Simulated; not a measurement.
# 1T-CdBr2 monolayer in a perpendicular field, part 2 of 3

Wanted: the out-of-plane response of the 1T-CdBr2 monolayer. A positive field points along +c.

Plane-wave DFT, PBE-D3(BJ), built-in PAW (the session's first sound run).

So far. Step 2 (Relaxation): The lattice constant a goes from 4.070 to 3.995 Å.

### Step 3. Single point, field 0, start network

A sawtooth potential applies the field, turning back in the middle of the vacuum. With the dipole correction the typed value is the field outside the slab. The induced dipole is small, so the SCF threshold is tight.

The cell differs from the one that the last finished run ended in (c 35.369 → 21.173 Å).

Contents of input.yaml:

```yaml
crystal:
  lattice:
    - [3.9947562557, 0.0, 0.0]
    - [-1.9973781278, 3.4595603993, 0.0]
    - [0.0, 0.0, 21.1729555578]
  atoms:
    - { symbol: Br, position: [0.6666666667, 0.3333333333, 0.4250705564] }
    - { symbol: Cd, position: [0.0, 0.0, 0.5] }
    - { symbol: Br, position: [0.3333333333, 0.6666666667, 0.5749294436] }
kpoints:
  mp_grid: { grid: [12, 12, 1] }
  band_path:
    path: [[0, 0, 0], [0.5, 0, 0], [0.33333333, 0.33333333, 0], [0, 0, 0]]
    npoints: 16
hamiltonian:
  xc: pbe
  dispersion: d3bj
scf:
  occupations: { method: fermi_dirac, width: 0.05 }
  convergence: { dr2_threshold: 1.0e-10 }
efield:
  axis: 3
  dipole_correction: true
  ramp_position: 0.97
  ramp_width: 0.06
  amplitude: 0
output:
  dos: { projected: true, e_range: [-6, 5] }
  bader: true
  write_potential: true
  write_density: true
  volumetric_format: npy
  elf: true
```

The run is started by

```console
dft run input.yaml --threads 4 --pin off --max-ram 6144MiB --backend cpu --events-out ev --progress --plain --runs-dir out
```

Numbers of over 12 decimals in the logs are rounded to 6 here.

Log:

```text
[...]
Crystal: 3 atoms, lattice volume = 292.612 Å³
Basis set: ecut = 420 eV, 5771 PW (Γ)
Bands: 21, of which v1, the nominal top of the filled ones, is band 17 counted from 1 (16 counted from 0)
Symmetry: 6 space group operations
k-points: 19 of 144 (time reversal used)
[...]
SCF iter   1: F=—  HF=-13824.071484 eV  |F-HF|=—  |Δ(HF+E_count)|=         —  Δρ=3.84e-4  dr2=3.98e-4  ethr=1.77e-3  p=0.000 e·Å  D=2.21e-14 V/Å  ΔV_dip=-0.00 eV  dr2_dipole=4.51e-10  V_vac-E_F(+/−)=5.45/5.45 eV  ⟨swp⟩=13.1  Hψ=2849  notcnv=0
efield: sawtooth ramp at fractional position 0.9700 (set: `efield.ramp_position`, or a place that a band, a saddle search or an elastic batch's reference lends), width 0.0600; the density the first Hamiltonian is built on has a dipole p = 0.000 e·Å; the dipole correction subtracts the counter field D = 2.21e-14 V/Å, which shifts the + side's vacuum level by -0.00 eV against the − side's; the planar-averaged density in the ramp window peaks in size at 8.4e-7 e/Å³
[...]
SCF iter   2: F=—  HF=-13824.072215 eV  |F-HF|=—  |Δ(HF+E_count)|=   7.31e-4  Δρ=1.87e-4  dr2=8.13e-5  ethr=1.17e-6  p=0.000 e·Å  D=6.11e-6 V/Å  ΔV_dip=-0.00 eV  dr2_dipole=1.34e-9  V_vac-E_F(+/−)=5.47/5.47 eV  ⟨swp⟩=3.3  Hψ=1104  notcnv=0
[...]
SCF iter   8: F=-13824.072480 eV  HF=-13824.072480 eV  |F-HF|=7.82e-11  |Δ(HF+E_count)|=   1.21e-9  Δρ=1.59e-7  dr2=7.41e-11  ethr=1.00e-12  p=0.000 e·Å  D=2.27e-7 V/Å  ΔV_dip=-0.00 eV  dr2_dipole=1.11e-12  V_vac-E_F(+/−)=5.49/5.49 eV  ⟨swp⟩=3.9  Hψ=1500  notcnv=0
SCF 1 converged in 8 iterations: F = -13824.072480 eV  dr2 = 7.41e-11
[...]
NSCF: frozen V_eff on 49 k-points
efield: sawtooth ramp at fractional position 0.9700 (kept from the solve that this one continues, or follows in the run), width 0.0600; the density the first Hamiltonian is built on has a dipole p = 0.000 e·Å; the dipole correction subtracts the counter field D = 2.27e-7 V/Å, which shifts the + side's vacuum level by -0.00 eV against the − side's; the planar-averaged density in the ramp window peaks in size at 3.4e-8 e/Å³
WARN: The output density's exchange-correlation potential varies sharply where the density is thin. Do not read a vacuum level from v_tot or v_xc, or from such a field of the output density. On a cell that repeats whose density bears no net charge and no dipole along the vacuum's axis use v_es (v_loc + v_h of the components); under efield.dipole_correction with no amplitude use v_es + v_field, which holds any externa [...]
SCF converged after 8 iterations
Free energy (F): -13824.072480 eV
[...]
Internal energy: -13824.072480 eV  (E = F + TS)
E sigma→0 (E₀):  -13824.072480 eV
Fermi energy:    -2.131930 eV
Dipole field:    D = -0.000001 V/Å  (p = -0.000002 e·Å, saw-weighted, corrected)
Work function:   Φ+ = 5.4910 eV   Φ− = 5.4910 eV
Levels:          The Fermi level and band energies are counted from a zero that moves with the ramp; work functions are not
[...]
--- Band table (eV; the first three rows and the last of 19) ---
  k-point 0: bands = [... 13 lower, -4.2443, -4.2443, -3.8468, -3.8468, -0.5513, 1.5379, 3.0606, 3.0749]
  k-point 1: bands = [... 13 lower, -4.4613, -4.3126, -4.0290, -3.8538, -0.3373, 1.8119, 3.0929, 3.1332]
  k-point 2: bands = [... 13 lower, -4.5274, -4.4892, -4.4117, -3.8770, 0.0931, 2.3323, 3.0841, 3.3463]
  k-point 18: bands = [... 13 lower, -5.9611, -5.6654, -4.2897, -4.2897, 0.5181, 3.5757, 3.5757, 5.2672]
--- Bader charges: 3 sites ---
  site symbol  charge [e]  shift [e]
     0     Br     -0.4924     0.0004
     1     Cd      0.9847     0.0008
     2     Br     -0.4923     0.0004
  estimated error of the sums over rays = 4.3e-4 e
```

Wall time 11 s (4 threads of Arm Neoverse V1, shared host); peak memory 0.56 GiB; 41 s of CPU time.

Numbers from this step:

| Item | Value |
| --- | --- |
| dipole along the normal | -1.52e-6 e·Å |
| gap along the path | 3.295 eV |
| smallest direct gap along the path | 3.295 eV |
| ionisation energy, upper face | 7.206 eV |
| electron affinity, upper face | 3.910 eV |
| gap, the smaller of path and mesh | 3.295 eV |

Running mean over a fixed 2.8 Å (it still follows the layers) of the planar mean; the ramp of the sawtooth is left out. Table of electron's electrostatic potential energy less the Fermi level by z:

```csv
z (Å),electron's electrostatic potential energy less the Fermi level (eV)
3.0,5.49
3.5,5.49
4.0,5.49
4.5,5.49
5.0,5.49
5.5,5.49
6.0,5.46
6.5,5.35
7.0,4.79
7.5,2.97
8.0,0.680
8.5,-0.954
9.0,-2.50
9.5,-4.05
10.0,-4.55
10.5,-4.16
11.0,-4.39
11.5,-4.41
12.0,-3.08
12.5,-1.46
13.0,0.0317
13.5,2.15
14.0,4.30
14.5,5.25
15.0,5.44
15.5,5.48
16.0,5.49
16.5,5.49
17.0,5.49
17.5,5.49
18.0,5.49
```

The density of states has structure finer than the step of the table below, so its rows give means over 0.25 eV, whole bins alone (the curve runs from -6 to 3.57 eV). Peaks (eV: height): -5.010: 12.6, -3.990: 3.78, -3.110: 8.37, -2.170: 9.63, -2.030: 11.7, -1.970: 14.1, 2.600: 10.3.

Density of states against energy, zero at the Fermi level of the run, which the smearing sets inside the gap; means over each step:

energy (eV), density of states (states/eV a cell) and a bar:
```
    -5.50        0.0 
    -5.25        0.1 
    -5.00        5.6 ####################
    -4.75        2.0 #######
    -4.50        0.0 
    -4.25        1.7 ######
    -4.00        2.5 #########
    -3.75        1.7 ######
    -3.50        2.2 ########
    -3.25        3.8 #############
    -3.00        5.3 ###################
    -2.75        2.8 ##########
    -2.50        2.8 ##########
    -2.25        5.8 #####################
    -2.00        8.4 ##############################
    -1.75        2.6 #########
    -1.50        0.0 
    -1.25        0.0 
    -1.00        0.0 
    -0.75        0.0 
    -0.50        0.0 
    -0.25        0.0 
     0.00        0.0 
     0.25        0.0 
     0.50        0.0 
     0.75        0.0 
     1.00        0.0 
     1.25        0.0 
     1.50        0.0 
     1.75        0.2 #
     2.00        0.5 ##
     2.25        2.3 ########
     2.50        4.8 #################
     2.75        0.2 #
     3.00        0.0
```

Projected DOS per atom over height of the atomic layer and energy from the Fermi level. Layers: Br Cd Br from below.

Ten even steps from '_' (0.00 states/eV) to '@' (2.62 states/eV), each cell a mean:
```
______
______
::**::
__::__
______
______
______
______
______
______
______
______
@@__@@
@@__@@
++__++
%%__%%
--__--
==__==
______
++++++
______
______
```
Columns: height of the atomic layer (Å) from 9 to 12.2; rows upwards: energy from the Fermi level (eV) from -5.96 to 3.58.

Electronic bands along the path, in eV, zero at the Fermi level of the run, which the smearing sets inside the gap:

```csv
point,band 14,band 15,band 16,band 17,band 18,band 19,band 20,band 21
Γ,-2.11,-2.11,-1.71,-1.71,1.58,3.67,5.19,5.21
halfway,-2.76,-2.58,-2.22,-1.78,2.47,4.48,5.69,5.81
M,-3.09,-3.00,-2.03,-1.85,2.05,4.40,6.36,6.38
halfway,-3.42,-3.16,-2.15,-2.03,2.41,5.06,6.15,6.71
K,-3.83,-3.53,-2.16,-2.16,2.65,5.71,5.71,7.40
halfway,-3.23,-2.53,-2.15,-2.01,2.62,5.10,5.35,6.09
Γ,-2.11,-2.11,-1.71,-1.71,1.58,3.67,5.19,5.21
```

The electronic bands as a text plot (rows in eV, shown from -5.1 to 5.2 only):

```
    5.0 |++    +                  +++              +++++++++   ++
    4.6 |      +++++++++++++++++++                       +++
    4.1 |   +++                                             +
    3.7 |+++                                                 ++++
    3.3 |
    2.8 |                              ++++++    +++
    2.4 |       +++++++++        ++++++      ++++   ++++++
    2.0 |   ++++         ++++++++                         +++
    1.5 |+++                                                 ++++
    1.1 |
    0.7 |
    0.3 |
   -0.2 |
   -0.6 |
   -1.0 |
   -1.5 |
   -1.9 |*******************************  ***********************
   -2.3 |*************             ******************************
   -2.8 |    *** ***********                    ****   *****
   -3.2 |       ***   *****************     ****   ****
   -3.6 |          ***             *******************
   -4.0 |             ****        ******* *******
   -4.5 |                 ********
   -4.9 |********************************************************
         Γ                   M           K                      Γ
```

Valence density in the ca plane at fractional y = 0.000, with atoms of Cd within 0.2 Å of it. It is the smooth field of the valence electrons, not physical close to the nuclei.

Values in units of 1e0 e/Å³, 6 rows by 16 columns, each cell a mean:
```
0.0 0.0 0.0 0.0 0.0 0.0 0.0 0.1 5.6 5.3 0.1 0.0 0.0 0.0 0.0 0.0
0.0 0.0 0.0 0.0 0.0 0.0 0.0 0.1 0.4 0.4 0.1 0.0 0.0 0.0 0.0 0.0
0.0 0.0 0.0 0.0 0.0 0.0 0.1 0.3 0.1 0.1 0.3 0.1 0.0 0.0 0.0 0.0
0.0 0.0 0.0 0.0 0.0 0.0 0.1 0.2 0.1 0.1 0.2 0.1 0.0 0.0 0.0 0.0
0.0 0.0 0.0 0.0 0.0 0.0 0.0 0.1 0.9 0.9 0.1 0.0 0.0 0.0 0.0 0.0
0.0 0.0 0.0 0.0 0.0 0.0 0.0 0.1 8.5 8.1 0.1 0.0 0.0 0.0 0.0 0.0
```
Columns run along c (16.0 Å, from fractional 0.08 to 0.84 of the cell), rows up along a (4.0 Å). Atoms in or near the plane, at fractional coordinates: Cd at (0.50, 0.00).

Electrostatic potential energy in the ca plane at fractional y = 0.000, with atoms of Cd within 0.2 Å of it. With pseudopotentials it is smooth inside the atoms' cores, unlike the true potential.

Ten even steps from '0' (-22 eV) to '9' (3 eV), each cell a mean:
```
99999999999999999999861000048999999999999999
99999999999999999999874100268999999999999999
99999999999999999999887655788999999999999999
99999999999999999998888888888889999999999999
99999999999999999988788899887789999999999999
99999999999999999998788888887789999999999999
99999999999999999998888777888899999999999999
99999999999999999999886312578999999999999999
99999999999999999999872000158999999999999999
99999999999999999999861000047999999999999999
```
Columns run along c (16.0 Å, from fractional 0.08 to 0.84 of the cell; values clipped at the 3rd and 97th percentile), rows up along a (4.0 Å). Atoms in or near the plane, at fractional coordinates: Cd at (0.50, 0.00).

ELF in the ca plane at fractional y = 0.000, with atoms of Cd within 0.2 Å of it. It is the smooth field of the valence electrons, not physical close to the nuclei.

Ten even steps from '0' (0.00) to '9' (0.86), each cell a mean:
```
00000000000000000000013687421000000000000000
00000000000000000011112354211110000000000000
00000000000000001245531121124543100000000000
00000000000000013578874111368876420000000000
00000000000000024688986201478987521000000000
00000000000000013688885201478887521000000000
00000000000000002467752111246765310000000000
00000000000000000123321233112321000000000000
00000000000000000000113566411000000000000000
00000000000000000000014798521000000000000000
```
Columns run along c (16.0 Å, from fractional 0.08 to 0.84 of the cell), rows up along a (4.0 Å). Atoms in or near the plane, at fractional coordinates: Cd at (0.50, 0.00).

The gap is 3.30 eV, with the valence edge 7.21 eV and the conduction edge 3.91 eV under the upper vacuum level.

### Step 4. Single point, field 0.1 V/Å

input.yaml, as its differences from that of step 3:

```diff
@@ -23,8 +23,6 @@
   dipole_correction: true
-  ramp_position: 0.97
-  ramp_width: 0.06
-  amplitude: 0
+  ramp_position: 0.948
+  ramp_width: 0.1039
+  amplitude: 0.1
 output:
-  dos: { projected: true, e_range: [-6, 5] }
-  bader: true
   write_potential: true
@@ -32,2 +30 @@
   volumetric_format: npy
-  elf: true
```

Log:

```text
[...]
Crystal: 3 atoms, lattice volume = 292.612 Å³
Basis set: ecut = 420 eV, 5771 PW (Γ)
Bands: 21, of which v1, the nominal top of the filled ones, is band 17 counted from 1 (16 counted from 0)
Symmetry: 6 space group operations
k-points: 19 of 144 (time reversal used)
[...]
--- Band table (eV; the first three rows and the last of 19) ---
  k-point 0: bands = [... 13 lower, -4.2460, -4.2460, -3.8457, -3.8457, -0.5522, 1.5367, 2.7717, 3.3160]
  k-point 1: bands = [... 13 lower, -4.4623, -4.3141, -4.0280, -3.8529, -0.3382, 1.8100, 2.8324, 3.3519]
  k-point 2: bands = [... 13 lower, -4.5276, -4.4904, -4.4108, -3.8765, 0.0923, 2.3256, 2.9766, 3.3720]
  k-point 18: bands = [... 13 lower, -5.9559, -5.6654, -4.2994, -4.2801, 0.5177, 3.5712, 3.5781, 5.2624]
[key lines of the parts left out:]
SCF converged after 10 iterations
Free energy (F): -13824.074255 eV
Fermi energy:    -2.132039 eV
Dipole field:    D = 0.021952 V/Å  (p = 0.035499 e·Å, saw-weighted, corrected)
```

The job ended after 6.4 s (4 threads; peak memory 0.52 GiB).

The dipole is 0.0355 e·Å, and the gap 3.293 eV.

### Step 5. Atoms held, field -0.1 V/Å

input.yaml, as its differences from that of step 4:

```diff
@@ -25,3 +25,3 @@
   ramp_width: 0.1039
-  amplitude: 0.1
+  amplitude: -0.1
 output:
```

Log:

```text
[...]
Crystal: 3 atoms, lattice volume = 292.612 Å³
Basis set: ecut = 420 eV, 5771 PW (Γ)
Bands: 21, of which v1, the nominal top of the filled ones, is band 17 counted from 1 (16 counted from 0)
Symmetry: 6 space group operations
k-points: 19 of 144 (time reversal used)
[...]
--- Band table (eV; the first three rows and the last of 19) ---
  k-point 0: bands = [... 13 lower, -4.2461, -4.2461, -3.8459, -3.8459, -0.5524, 1.5366, 2.7716, 3.3159]
  k-point 1: bands = [... 13 lower, -4.4625, -4.3143, -4.0282, -3.8531, -0.3383, 1.8099, 2.8323, 3.3517]
  k-point 2: bands = [... 13 lower, -4.5278, -4.4905, -4.4110, -3.8766, 0.0922, 2.3254, 2.9765, 3.3718]
  k-point 18: bands = [... 13 lower, -5.9561, -5.6655, -4.2996, -4.2803, 0.5176, 3.5711, 3.5779, 5.2622]
[key lines of the parts left out:]
SCF converged after 10 iterations
Free energy (F): -13824.074255 eV
Fermi energy:    -2.132204 eV
Dipole field:    D = -0.021952 V/Å  (p = -0.035498 e·Å, saw-weighted, corrected)
```

The job ended after 6.3 s (4 threads; peak memory 0.53 GiB).

The dipole is -0.0355 e·Å, and the gap 3.293 eV.

### Step 6. Atoms held, field 0.2 V/Å

input.yaml, as its differences from that of step 5:

```diff
@@ -25,3 +25,3 @@
   ramp_width: 0.1039
-  amplitude: -0.1
+  amplitude: 0.2
 output:
```

Log:

```text
[...]
Crystal: 3 atoms, lattice volume = 292.612 Å³
Basis set: ecut = 420 eV, 5771 PW (Γ)
Bands: 21, of which v1, the nominal top of the filled ones, is band 17 counted from 1 (16 counted from 0)
Symmetry: 6 space group operations
k-points: 19 of 144 (time reversal used)
[...]
--- Band table (eV; the first three rows and the last of 19) ---
  k-point 0: bands = [... 13 lower, -4.2512, -4.2512, -3.8427, -3.8427, -0.5552, 1.5326, 2.4324, 3.3117]
  k-point 1: bands = [... 13 lower, -4.4656, -4.3187, -4.0255, -3.8505, -0.3411, 1.8031, 2.5078, 3.3675]
  k-point 2: bands = [... 13 lower, -4.5285, -4.4941, -4.4082, -3.8749, 0.0899, 2.2976, 2.7439, 3.3367]
  k-point 18: bands = [... 13 lower, -5.9522, -5.6656, -4.3092, -4.2706, 0.5164, 3.5644, 3.5781, 5.2452]
[key lines of the parts left out:]
SCF converged after 11 iterations
Free energy (F): -13824.079580 eV
Fermi energy:    -2.132568 eV
Dipole field:    D = 0.043908 V/Å  (p = 0.071002 e·Å, saw-weighted, corrected)
```

Wall time 6.6 s (4 threads); peak memory 0.52 GiB.

The dipole is 0.0710 e·Å, and the gap 3.288 eV.

### Step 7. Single point, field -0.2 V/Å

input.yaml, as its differences from that of step 6:

```diff
@@ -25,3 +25,3 @@
   ramp_width: 0.1039
-  amplitude: 0.2
+  amplitude: -0.2
 output:
```

Log:

```text
[...]
Crystal: 3 atoms, lattice volume = 292.612 Å³
Basis set: ecut = 420 eV, 5771 PW (Γ)
Bands: 21, of which v1, the nominal top of the filled ones, is band 17 counted from 1 (16 counted from 0)
Symmetry: 6 space group operations
k-points: 19 of 144 (time reversal used)
[...]
--- Band table (eV; the first three rows and the last of 19) ---
  k-point 0: bands = [... 13 lower, -4.2515, -4.2515, -3.8431, -3.8431, -0.5555, 1.5322, 2.4323, 3.3121]
  k-point 1: bands = [... 13 lower, -4.4659, -4.3191, -4.0258, -3.8508, -0.3414, 1.8028, 2.5076, 3.3679]
  k-point 2: bands = [... 13 lower, -4.5289, -4.4944, -4.4086, -3.8753, 0.0895, 2.2973, 2.7437, 3.3366]
  k-point 18: bands = [... 13 lower, -5.9525, -5.6659, -4.3095, -4.2710, 0.5161, 3.5641, 3.5778, 5.2449]
[key lines of the parts left out:]
SCF converged after 10 iterations
Free energy (F): -13824.079580 eV
Fermi energy:    -2.132899 eV
Dipole field:    D = -0.043908 V/Å  (p = -0.071002 e·Å, saw-weighted, corrected)
```

It took 6.6 s on 4 threads; peak memory 0.53 GiB.

The dipole is -0.0710 e·Å, and the gap 3.288 eV.

### Step 8. Single point, field 0.35 V/Å

input.yaml, as its differences from that of step 7:

```diff
@@ -23,6 +23,8 @@
   dipole_correction: true
-  ramp_position: 0.948
-  ramp_width: 0.1039
-  amplitude: -0.2
+  ramp_position: 0.9204
+  ramp_width: 0.1592
+  amplitude: 0.35
 output:
+  dos: { projected: true, e_range: [-6, 5] }
+  bader: true
   write_potential: true
@@ -30 +32,2 @@
   volumetric_format: npy
+  elf: true
```

Log:

```text
[...]
Crystal: 3 atoms, lattice volume = 292.612 Å³
Basis set: ecut = 420 eV, 5771 PW (Γ)
Bands: 21, of which v1, the nominal top of the filled ones, is band 17 counted from 1 (16 counted from 0)
Symmetry: 6 space group operations
k-points: 19 of 144 (time reversal used)
[...]
k-point 2: bands = [... 13 lower, -4.5313, -4.5047, -4.4019, -3.8713, 0.0824, 2.0967, 2.4407, 3.1219]
  k-point 18: bands = [... 13 lower, -5.9496, -5.6665, -4.3245, -4.2572, 0.5125, 3.5493, 3.5732, 5.1728]
--- Bader charges: 3 sites ---
  site symbol  charge [e]  shift [e]
     0     Br     -0.5087     0.0004
     1     Cd      0.9844     0.0008
     2     Br     -0.4758     0.0004
  estimated error of the sums over rays = 3.9e-4 e
[key lines of the parts left out:]
SCF converged after 10 iterations
Free energy (F): -13824.094226 eV
Fermi energy:    -2.134593 eV
Dipole field:    D = 0.076863 V/Å  (p = 0.124294 e·Å, saw-weighted, corrected)
```

It took 11 s on 4 threads; peak memory 0.54 GiB; 43 s of CPU time.

The dipole is 0.124 e·Å, and the gap 3.272 eV.

### Step 9. Response, atoms held

This step: plane-wave DFT, PBE-D3(BJ), built-in PAW; response to a field along the normal, atoms held.

The dipoles give the slope, and the difference of two potentials shows where the field is screened.

Numbers from this step:

```
equivalent conductor thickness p/(ε₀AE) : 4.648 Å
distance between the outer atoms        : 3.173 Å
```

Table of dipole of the cell by applied field:

```csv
applied field (V/Å),dipole of the cell (e·Å)
-0.200,-0.0710
-0.100,-0.0355
0.000,-1.5e-6
0.100,0.0355
0.200,0.0710
0.350,0.124
```

Local field over the applied field, running mean. From the potentials at -0.1 and 0.1 V/Å; running mean over 2.5 Å. The local field over applied field by z:

```csv
z (Å),local field over applied field
4.12,1.000
4.56,0.999
5.00,0.998
5.44,0.994
5.88,0.982
6.32,0.954
6.76,0.893
7.20,0.786
7.65,0.648
8.09,0.499
8.53,0.356
8.97,0.246
9.41,0.186
9.85,0.167
10.29,0.162
10.88,0.162
11.32,0.167
11.76,0.186
12.20,0.246
12.64,0.356
13.09,0.499
13.53,0.648
13.97,0.786
14.41,0.893
14.85,0.954
15.29,0.982
15.73,0.994
16.17,0.998
16.61,0.999
17.06,1.000
```

Electrons, planar mean, per unit field. Table of induced electron density by z:

```csv
z (Å),induced electron density (e/Å³ per V/Å)
4.5,2.3e-6
5.0,8.2e-6
5.5,3.0e-5
6.0,9.9e-5
6.5,3.1e-4
7.0,8.8e-4
7.5,0.00215
8.0,0.00347
8.5,0.00214
9.0,7.9e-4
9.5,-1.4e-4
10.0,-0.00104
10.5,-2.2e-4
11.0,8.7e-4
11.5,6.6e-4
12.0,-5.5e-4
12.5,-0.00146
13.0,-0.00336
13.5,-0.00272
14.0,-0.00123
14.5,-4.5e-4
15.0,-1.5e-4
15.5,-4.5e-5
16.0,-1.3e-5
16.5,-3.6e-6
17.0,-9.6e-7
```

The smaller of the gaps on the path and on the k-mesh, counted as 0 under 0.03 eV; in a wide-gap layer a fall can come from a state in the tilted vacuum. The gap by applied field:

```csv
applied field (V/Å),gap (eV)
-0.200,3.29
-0.100,3.29
0.000,3.30
0.100,3.29
0.200,3.29
0.350,3.27
```

By hand: between -0.1 and 0.1 V/Å the dipole changes by 0.07100 e·Å, a slope of 0.3550 e·Å²/V. A perfect conductor of thickness t has p = ε₀AEt, so t = 180.95 × 0.3550 / 13.820 = 4.65 Å (e/ε₀ = 180.95 V·Å, A in Å²).

The induced dipole is that of a conductor 4.65 Å thick.

(Part 2 of 3 ends here.)

[Logs are printed without paths, hosts, clocks, repeated set-up lines and the standing remarks that a program may print on its own settings, such as how far it seeks lower states.]

[Hosts, paths, dates, database ids (printed as entryN), source tags and the programs' standing remarks are cut or masked in the printed files.]

[Maps of the electrostatic potential energy from the program leave out the sawtooth potential of an applied field or a dipole correction, so their vacuum need not be flat; planar profiles and work functions include it.]

[The density of states shown here was stored with 400 of the rows of the run's finer table, so its peaks can read low, often by over a quarter, or be missed, and its means over a window can be off by a tenth or more.]
